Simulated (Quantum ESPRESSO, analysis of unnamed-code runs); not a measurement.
# Vibrations at H_i in SiC (F-43m) from displaced atoms (Quantum ESPRESSO)

Aim: the highest vibrational modes at H_i in SiC (F-43m), charge +1, from forces under small displacements. Model: a cell of 54 host atoms with 1 H put in.

Main program and level: Quantum ESPRESSO 7.5; Quantum ESPRESSO plane-wave DFT, PBE, GBRV 1.5 PBE potentials; relaxation and finite-displacement force constants of a defect supercell.

**1. Set-up**

The cell holds 55 atoms: 27 Si, 27 C and 1 H. Its edges and angles: a = 9.288 Å, b = 9.288 Å, c = 9.288 Å, α = 60.0°, β = 60.0°, γ = 60.0°. It derives from SiC. Nearest the centre at fractional (0.375, 0.375, 0.542): H55 at 0.03 Å, Si29 at 0.94 Å, C28 at 0.95 Å, Si33 at 2.36 Å, Si27 at 2.37 Å, C12 at 2.38 Å, Si45 at 2.39 Å, C30 at 2.40 Å. The cell carries charge +1.

The host's cell was relaxed beforehand at this level; the supercell's shortest repeat is 9.3 Å, and it is sampled at the zone centre.

**2. Relaxation**

Harmonic modes want a structure without forces; the start is slightly displaced and has no symmetry.

Input file pw.in:

```
&CONTROL
  calculation = 'relax'
  prefix = 'pwscf'
  outdir = './tmp'
  pseudo_dir = './pseudo'
  tprnfor = .true.
  disk_io = 'low'
  nstep = 90
  forc_conv_thr = 0.00047
  etot_conv_thr = 0.0001
/
&SYSTEM
  ibrav = 0
  nat = 55
  ntyp = 3
  ecutwfc = 45
  ecutrho = 360
  nbnd = 116
  occupations = 'smearing'
  smearing = 'fd'
  degauss = 0.00073499
  tot_charge = 1
  nosym = .true.
/
&ELECTRONS
  conv_thr = 6d-08
  electron_maxstep = 100
  mixing_beta = 0.5
/
&IONS
  ion_dynamics = 'bfgs'
/
ATOMIC_SPECIES
Si    28.0850 si_pbe_v1.uspp.F.UPF
C     12.0110 c_pbe_v1.2.uspp.F.UPF
H      1.0080 h_pbe_v1.4.uspp.F.UPF
CELL_PARAMETERS angstrom
   0.0000000000    6.5673021532    6.5673021532
   6.5673021532    0.0000000000    6.5673021532
   6.5673021532    6.5673021532    0.0000000000
ATOMIC_POSITIONS crystal
Si     0.0000266976   -0.0006528403    0.0006556500
C      0.0826986829    0.0817030205    0.0829294962
Si     0.0008997589   -0.0020239797    0.3354946836
C      0.0850089117    0.0824729002    0.4161099085
Si    -0.0012164060    0.0011495936    0.6657578437
C      0.0804815533    0.0851398993    0.7497815363
Si    -0.0014047435    0.3305314750   -0.0015406160
C      0.0824641511    0.4181554284    0.0813076134
Si    -0.0032666859    0.3308516320    0.3361730609
C      0.0840225444    0.4162362582    0.4158666774
Si     0.0000843536    0.3310140002    0.6654911041
C      0.0845463899    0.4136091663    0.7512100814
Si     0.0003806485    0.6649530498    0.0016393359
C      0.0836598919    0.7498191217    0.0832590796
Si     0.0030377993    0.6667324784    0.3304694416
C      0.0862179441    0.7473879990    0.4157449229
Si     0.0038876085    0.6645200920    0.6673480954
C      0.0854466380    0.7492038791    0.7480568936
Si     0.3342528605   -0.0010714556    0.0006402691
C      0.4167758585    0.0816808999    0.0865097888
Si     0.3327175807    0.0009064391    0.3328908715
C      0.4171368334    0.0824150465    0.4148733502
Si     0.3321032967   -0.0017929576    0.6705124396
C      0.4160375567    0.0794116710    0.7521066651
Si     0.3351867176    0.3343510252   -0.0020755918
C      0.4150847463    0.4174067439    0.0841678842
Si     0.3348701515    0.3308188879    0.3352763218
C      0.4172782180    0.4157792704    0.4168604439
Si     0.3322731898    0.3343671613    0.6651822330
C      0.4192508300    0.4155741855    0.7500793226
Si     0.3337360730    0.6654876503    0.0011238713
C      0.4161251845    0.7518739525    0.0838624826
Si     0.3332755118    0.6628685575    0.3341829869
C      0.4176156002    0.7469955932    0.4150222948
Si     0.3347596960    0.6633406125    0.6703674244
C      0.4181768311    0.7496158991    0.7489589870
Si     0.6674351771    0.0008359451   -0.0012388641
C      0.7481353476    0.0850171322    0.0828370258
Si     0.6657188661    0.0015412842    0.3318726458
C      0.7523100457    0.0814635276    0.4165768630
Si     0.6657542547    0.0006415020    0.6662291445
C      0.7514037484    0.0827583266    0.7460120684
Si     0.6680703014    0.3279415393    0.0005300555
C      0.7490598372    0.4193860786    0.0823423447
Si     0.6661885738    0.3366645356    0.3303012293
C      0.7479655706    0.4180754595    0.4185507948
Si     0.6669902029    0.3355190164    0.6641158406
C      0.7496555722    0.4151991715    0.7502275067
Si     0.6673580662    0.6688464674   -0.0036097786
C      0.7512942915    0.7487361424    0.0842452483
Si     0.6664468129    0.6656069286    0.3328070239
C      0.7492198307    0.7500951352    0.4165897104
Si     0.6692085624    0.6679027094    0.6622819002
C      0.7499479989    0.7508224689    0.7476444056
H      0.3714942016    0.3780295256    0.5418517445
K_POINTS gamma
```

Run with:

```sh
$ OMP_NUM_THREADS=1 mpirun -n 4 pw.x -in pw.in > pw.out
```

Log:

```text
[shortened: banners, details of potentials and solvers, and blank lines are left out]
     gamma-point specific algorithms are used
     bravais-lattice index     =            0
     lattice parameter (alat)  =      17.5510  a.u.
     unit-cell volume          =    3822.8529 (a.u.)^3
     number of atoms/cell      =           55
     number of atomic types    =            3
     number of electrons       =       216.00
     number of Kohn-Sham states=          116
     kinetic-energy cutoff     =      45.0000  Ry
     charge density cutoff     =     360.0000  Ry
     scf convergence threshold =      6.0E-08
     mixing beta               =       0.5000
     number of iterations used =            8  plain     mixing
     energy convergence thresh.=      1.0E-04
     force convergence thresh. =      4.7E-04
     Exchange-correlation=  SLA  PW   PBX  PBC
                           (   1   4   3   4   0   0   0)
     nstep                     =           90
     crystal axes: (cart. coord. in units of alat)
               a(1) = (   0.000000   0.707107   0.707107 )
               a(2) = (   0.707107   0.000000   0.707107 )
               a(3) = (   0.707107   0.707107   0.000000 )
     PseudoPot. # 1 for Si read from file:
     si_pbe_v1.uspp.F.UPF
     Pseudo is Ultrasoft + core correction, Zval =  4.0
[...]
PseudoPot. # 2 for C  read from file:
     c_pbe_v1.2.uspp.F.UPF
     Pseudo is Ultrasoft + core correction, Zval =  4.0
     PseudoPot. # 3 for H  read from file:
     h_pbe_v1.4.uspp.F.UPF
     Pseudo is Ultrasoft, Zval =  1.0
     atomic species   valence    mass     pseudopotential
     Si                4.00    28.08500     Si( 1.00)
     C                 4.00    12.01100     C ( 1.00)
     H                 1.00     1.00800     H ( 1.00)
     No symmetry found
     site n.     atom                  positions (alat units)
         1        Si     tau(   1) = (   0.0000020   0.0004825  -0.0004427  )
         2        C      tau(   2) = (   0.1164128   0.1171168   0.1162496  )
         3        Si     tau(   3) = (   0.2357994   0.2378668  -0.0007949  )
         4        C      tau(   4) = (   0.3525513   0.3543445   0.1184275  )
[...]
number of k points=     1  Fermi-Dirac smearing, width (Ry)=  0.0007
                       cart. coord. in units 2pi/alat
        k(    1) = (   0.0000000   0.0000000   0.0000000), wk =   2.0000000
     Dense  grid:   220112 G-vectors     FFT dimensions: ( 108, 108, 108)
     Smooth grid:    77959 G-vectors     FFT dimensions: (  75,  75,  75)
     starting charge     216.9808, renormalised to     216.0000
     Self-consistent Calculation
     iteration #  1     ecut=    45.00 Ry     beta= 0.50
     total energy              =    -567.26992620 Ry
     estimated scf accuracy    <      13.08422814 Ry
     iteration #  2     ecut=    45.00 Ry     beta= 0.50
     total energy              =    -570.25138946 Ry
     estimated scf accuracy    <       0.54311523 Ry
     iteration #  3     ecut=    45.00 Ry     beta= 0.50
     total energy              =    -570.27384464 Ry
     estimated scf accuracy    <       0.14406650 Ry
[...]
c_bands:  1 eigenvalues not converged
[...]
c_bands:  1 eigenvalues not converged
[...]
[... 361 further cycles ...]
[...]
estimated scf accuracy    <       0.00000045 Ry
     iteration #  4     ecut=    45.00 Ry     beta= 0.50
     total energy              =    -570.97528693 Ry
     estimated scf accuracy    <       0.00000004 Ry
     iteration #  5     ecut=    45.00 Ry     beta= 0.50
     total energy              =    -570.97528694 Ry
     estimated scf accuracy    <          3.5E-09 Ry
     iteration #  6     ecut=    45.00 Ry     beta= 0.50
     End of self-consistent calculation
          k = 0.0000 0.0000 0.0000 (  9790 PWs)   bands (ev):
    -6.0730  -4.8736  -3.8944  -3.8699  -3.8518  -3.8119  -3.8007  -3.7948
    -3.7702  -3.3027  -3.1356  -3.1269  -3.1145  -3.1115  -3.1043  -1.8706
    -1.3498  -1.3208  -1.3039  -1.2693  -1.2642  -1.2566  -1.2358  -1.2232
    -1.2115  -1.2066  -1.2025   1.6287   2.2520   2.2794   2.3877   2.3974
[...]
the Fermi energy is    10.7797 ev
!    total energy              =    -570.97528694 Ry
     estimated scf accuracy    <          3.0E-10 Ry
     smearing contrib. (-TS)   =       0.00000000 Ry
     internal energy E=F+TS    =    -570.97528694 Ry
     The total energy is F=E-TS. E is the sum of the following terms:
     one-electron contribution =     146.61691328 Ry
     hartree contribution      =      65.57258610 Ry
     xc contribution           =    -219.35198360 Ry
     ewald contribution        =    -563.81280272 Ry
     convergence has been achieved in   6 iterations
     Forces acting on atoms (cartesian axes, Ry/au):
     atom    1 type  1   force =     0.00002322   -0.00002122    0.00005611
     atom    2 type  2   force =    -0.00000952    0.00004656    0.00002029
     atom    3 type  1   force =     0.00014015    0.00000651    0.00003021
     atom    4 type  2   force =     0.00010029    0.00006163    0.00007965
[...]
Total force =     0.001387     Total SCF correction =     0.000031
     Energy error            =      5.0E-06 Ry
     Gradient error          =      5.2E-04 Ry/Bohr
     number of scf cycles    =  50
     number of bfgs steps    =  48
     energy             old  =    -570.9752819016 Ry
     energy             new  =    -570.9752869376 Ry
     CASE: energy            _new < energy            _old
     new trust radius        =       0.0107637576 bohr
     new conv_thr            =       0.0000000006 Ry
ATOMIC_POSITIONS (crystal)
Si               0.0026677757       -0.0028469969        0.0007501845
C                0.0849421742        0.0811157440        0.0845030937
Si               0.0007798038        0.0001213050        0.3337992468
C                0.0849890398        0.0810803648        0.4178664994
[...]
Self-consistent Calculation
     iteration #  1     ecut=    45.00 Ry     beta= 0.50
     total energy              =    -570.97528931 Ry
     estimated scf accuracy    <       0.00000506 Ry
     iteration #  2     ecut=    45.00 Ry     beta= 0.50
     total energy              =    -570.97528984 Ry
     estimated scf accuracy    <       0.00000093 Ry
     iteration #  3     ecut=    45.00 Ry     beta= 0.50
     total energy              =    -570.97528999 Ry
     estimated scf accuracy    <       0.00000025 Ry
     iteration #  4     ecut=    45.00 Ry     beta= 0.50
     total energy              =    -570.97529003 Ry
     estimated scf accuracy    <       0.00000002 Ry
     iteration #  5     ecut=    45.00 Ry     beta= 0.50
     total energy              =    -570.97529003 Ry
     estimated scf accuracy    <          2.0E-09 Ry
     iteration #  6     ecut=    45.00 Ry     beta= 0.50
     End of self-consistent calculation
          k = 0.0000 0.0000 0.0000 (  9790 PWs)   bands (ev):
    -6.0727  -4.8731  -3.8940  -3.8697  -3.8522  -3.8119  -3.8006  -3.7951
    -3.7703  -3.3026  -3.1355  -3.1270  -3.1145  -3.1116  -3.1042  -1.8703
    -1.3494  -1.3209  -1.3040  -1.2690  -1.2644  -1.2566  -1.2356  -1.2236
    -1.2114  -1.2067  -1.2026   1.6300   2.2524   2.2797   2.3879   2.3976
[...]
the Fermi energy is    10.7792 ev
!    total energy              =    -570.97529003 Ry
     estimated scf accuracy    <          1.7E-10 Ry
     smearing contrib. (-TS)   =       0.00000000 Ry
     internal energy E=F+TS    =    -570.97529003 Ry
     The total energy is F=E-TS. E is the sum of the following terms:
     one-electron contribution =     146.61607097 Ry
     hartree contribution      =      65.57320554 Ry
     xc contribution           =    -219.35194692 Ry
     ewald contribution        =    -563.81261962 Ry
     convergence has been achieved in   6 iterations
     Forces acting on atoms (cartesian axes, Ry/au):
     atom    1 type  1   force =     0.00003964   -0.00004847    0.00011299
     atom    2 type  2   force =    -0.00000776    0.00005854    0.00004440
     atom    3 type  1   force =     0.00008953   -0.00002534    0.00001933
     atom    4 type  2   force =     0.00007194    0.00003641    0.00007116
[...]
Total force =     0.001183     Total SCF correction =     0.000025
     Energy error            =      3.1E-06 Ry
     Gradient error          =      3.4E-04 Ry/Bohr
     bfgs converged in  51 scf cycles and  49 bfgs steps
     (criteria: energy <  1.0E-04 Ry, force <  4.7E-04 Ry/Bohr)
     End of BFGS Geometry Optimization
     Final energy             =    -570.9752900321 Ry
Begin final coordinates
ATOMIC_POSITIONS (crystal)
Si               0.0026677757       -0.0028469969        0.0007501845
C                0.0849421742        0.0811157440        0.0845030937
Si               0.0007798038        0.0001213050        0.3337992468
C                0.0849890398        0.0810803648        0.4178664994
[...]
End final coordinates
   JOB DONE.
```

Run time: 30 min. Hardware: 4 MPI ranks of Intel Xeon Platinum 8259CL at 2.50GHz (Skylake/Cascade Lake), shared host; peak memory 1.4 GiB.

The steps of the relaxation (22 of 51):

```
step  energy less that of the first step (eV)
   0                                   0.0000
   2                                  -7.6797
   5                                  -8.8919
   7                                  -8.9323
  10                                  -8.9557
  12                                  -8.9586
  14                                  -8.9624
  17                                  -8.9732
  19                                  -8.9901
  21                                  -9.0228
  24                                  -9.0710
  26                                  -9.1075
  29                                  -9.1302
  31                                  -9.1489
  33                                  -9.1577
  36                                  -9.1827
  38                                  -9.1905
  40                                  -9.1948
  43                                  -9.1973
  45                                  -9.1980
  48                                  -9.1988
  50                                  -9.1989
```

The atoms that moved most (Å):

```
atom      dx      dy      dz  length
 H55   0.232  -1.184  -0.028   1.207
Si33   0.057  -0.043   0.131   0.149
Si29   0.029   0.126  -0.060   0.143
 C28   0.043  -0.044  -0.083   0.103
Si27  -0.076  -0.040  -0.045   0.097
Si45  -0.017   0.062   0.007   0.064
 Si7   0.030   0.046   0.017   0.057
  C6  -0.027   0.049   0.006   0.056
```

First to last step the energy falls by 9.199 eV; the largest move, 1.21 Å, is that of H55.

**3. Displaced atoms**

Forces at +u and −u give one row of force constants by a central difference; the threshold is tighter, since small differences of forces are read.

4 atoms, the light atom and those nearest to it (C28, Si29, Si33 and H55) are moved by ±0.015 Å along x, y and z, one at a time: 24 runs. The first:

Input file pw.in:

```
&CONTROL
  calculation = 'scf'
  prefix = 'pwscf'
  outdir = './tmp'
  pseudo_dir = './pseudo'
  tprnfor = .true.
  disk_io = 'low'
/
&SYSTEM
  ibrav = 0
  nat = 55
  ntyp = 3
  ecutwfc = 45
  ecutrho = 360
  nbnd = 116
  occupations = 'smearing'
  smearing = 'fd'
  degauss = 0.00073499
  tot_charge = 1
  nosym = .true.
/
&ELECTRONS
  conv_thr = 1d-09
  electron_maxstep = 100
  mixing_beta = 0.5
  startingpot = 'file'
  startingwfc = 'file'
/
ATOMIC_SPECIES
Si    28.0850 si_pbe_v1.uspp.F.UPF
C     12.0110 c_pbe_v1.2.uspp.F.UPF
H      1.0080 h_pbe_v1.4.uspp.F.UPF
CELL_PARAMETERS angstrom
   0.0000000000    6.5673021532    6.5673021532
   6.5673021532    0.0000000000    6.5673021532
   6.5673021532    6.5673021532    0.0000000000
ATOMIC_POSITIONS crystal
Si     0.0026677757   -0.0028469969    0.0007501845
C      0.0849421742    0.0811157440    0.0845030937
[... 9 atom lines left out ...]
C      0.0863532951    0.4127192207    0.7526639463
[... 15 atom lines left out ...]
C      0.4032099392    0.4172255416    0.4242728845
Si     0.3351480711    0.3223807721    0.6815429225
C      0.4199759258    0.4131199294    0.7517536387
[... 14 atom lines left out ...]
Si     0.6727257482    0.3312335306    0.3331559003
[... 9 atom lines left out ...]
H      0.2615690534    0.4836465871    0.4714983186
K_POINTS gamma
```

Log:

```text
[shortened: banners, details of potentials and solvers, and blank lines are left out]
[banner, memory and clock lines left out]
     gamma-point specific algorithms are used
     bravais-lattice index     =            0
     lattice parameter (alat)  =      17.5510  a.u.
     unit-cell volume          =    3822.8529 (a.u.)^3
     number of atoms/cell      =           55
     number of atomic types    =            3
     number of electrons       =       216.00
     number of Kohn-Sham states=          116
     kinetic-energy cutoff     =      45.0000  Ry
     charge density cutoff     =     360.0000  Ry
     scf convergence threshold =      1.0E-09
     mixing beta               =       0.5000
     number of iterations used =            8  plain     mixing
     Exchange-correlation=  SLA  PW   PBX  PBC
                           (   1   4   3   4   0   0   0)
     crystal axes: (cart. coord. in units of alat)
               a(1) = (   0.000000   0.707107   0.707107 )
[...]
The initial density is read from file :
     ./tmp/pwscf.save/charge-density
     Self-consistent Calculation
     iteration #  1     ecut=    45.00 Ry     beta= 0.50
     total energy              =    -570.97219115 Ry
     estimated scf accuracy    <       0.00987537 Ry
     iteration #  2     ecut=    45.00 Ry     beta= 0.50
[...]
total energy              =    -570.97507791 Ry
     estimated scf accuracy    <          1.5E-09 Ry
     iteration # 10     ecut=    45.00 Ry     beta= 0.50
[...]
k = 0.0000 0.0000 0.0000 (  9790 PWs)   bands (ev):
    -6.0779  -4.8906  -3.8920  -3.8697  -3.8549  -3.8101  -3.8005  -3.7968
[...]
the Fermi energy is    10.7802 ev
!    total energy              =    -570.97507791 Ry
     estimated scf accuracy    <          3.3E-10 Ry
[...]
convergence has been achieved in  10 iterations
     Forces acting on atoms (cartesian axes, Ry/au):
     atom    1 type  1   force =    -0.00000912    0.00001875    0.00017599
[...]
Total force =     0.021254     Total SCF correction =     0.000038
```

Run time: 46 s. Hardware: 4 MPI ranks; peak memory 1.2 GiB.

Force on H55 when it is itself moved (eV/Å):

```
move       Fx       Fy       Fz
  −x   0.2181  -0.1759  -0.1474
  +x  -0.2217   0.1667   0.1296
  −y  -0.1730   0.1602   0.1056
  +y   0.1695  -0.1590  -0.1184
  −z  -0.1429   0.1127   0.1222
  +z   0.1339  -0.1112  -0.1299
```

The 24 runs took 16 min together.

**4. The modes**

The force constants among the moved atoms are symmetrised, corrected on the diagonal by the sum over all atoms, weighted by the masses and diagonalised.

Frequencies (cm⁻¹): 243, 322, 415, 457, 478, 483, 534, 561, 617, 687, 864, 2981.

The highest, neighbours within 1.3 cm⁻¹ together:

```
mode (cm⁻¹)  modes     mostly on  share
       2981      1           H55   0.93
        864      1           H55   0.72
        687      1           C28   0.43
        617      1  C28 and 2 Si   0.87
        561      1           C28   0.57
        534      1    2 Si atoms   0.78
        483      1    2 Si atoms   0.90
        478      1    2 Si atoms   0.70
```

With one mass changed (modes that lie mostly on that atom and can be followed):

```
atom  new mass (u)  mode (cm⁻¹)  with the new mass (cm⁻¹)  old over new
 H55         2.014         2981                      2187         1.363
```

**5. What came out**

| Item | Value |
| --- | --- |
| atoms displaced | 4 |
| highest modes | 2981, 864, 687, 617 cm⁻¹ |
| highest mode lies on | H55, share 0.93 |

What this shows: The highest mode lies at 2981 cm⁻¹, with a share of 0.93 on H55. In the relaxed cell the nearest neighbours of H55 are C28 at 1.10 Å, Si33 at 1.87 Å and Si29 at 1.98 Å. A mass of 2.01 u on H55 moves the 2981 cm⁻¹ mode to 2187 cm⁻¹, a ratio of 1.363 against 1.414 for the atom alone on a fixed wall. The host's spectrum isn't part of this session; modes inside it are discrete here only because the other atoms are held. The runs told in this session's steps took 45 min of wall time together, on 4 MPI ranks. Limits: harmonic modes at zero temperature, one cell at the zone centre, and PBE's own bond lengths, which move frequencies by a few per cent; hydrogen in a bridge or a short hydrogen bond is strongly anharmonic, and modes on the outer displaced atoms depend on the cut.

[Logs are printed without paths, hosts, clocks, repeated set-up lines and the standing remarks that a program may print on its own settings, such as how far it seeks lower states.]

[Hosts, paths, dates, database ids (printed as entryN), source tags and the programs' standing remarks are cut or masked in the printed files.]
